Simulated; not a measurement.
```
Rh wire along [110], 14 atoms a period: bands along the axis
1.0
    14.46000    0.00000    0.00000
     0.00000   14.92500    0.00000
     0.00000    0.00000    2.64596
Rh
14
Direct
  0.36901 0.32066 0.00000
  0.36808 0.49999 0.00000
  0.63099 0.32066 0.00000
  0.63192 0.49999 0.00000
  0.24123 0.40908 0.50000
  0.24123 0.59089 0.50000
  0.50000 0.23507 0.50000
  0.50000 0.41187 0.50000
  0.50000 0.58811 0.50000
  0.50000 0.76491 0.50000
  0.75877 0.40908 0.50000
  0.75877 0.59089 0.50000
  0.36901 0.67931 0.00000
  0.63099 0.67931 0.00000
# method: DFT PBE, plane waves, PAW; relaxation of a wire's period; PAW set soft_1 (and 1 further level or step)
# program: unnamed code
# settings of one run: cutoff 420 eV, 1×1×30 k-mesh, Fermi-Dirac occupations, smearing width 0.05 eV, PAW set soft 1
# cost: 2 runs, 5 min in all on 4 threads of Arm Neoverse V1, shared host (the runs of this entry)
# notes: Values taken over the cell’s volume include its vacuum.
# cell length, PBE: 2.646 Å
# ballistic conductance by band crossings, a lower bound, PBE: 21 G₀
```

[Logs are printed without paths, hosts, clocks, repeated set-up lines and the standing remarks that a program may print on its own settings, such as how far it seeks lower states.]

[Hosts, paths, dates, database ids (printed as entryN), source tags and the programs' standing remarks are cut or masked in the printed files.]
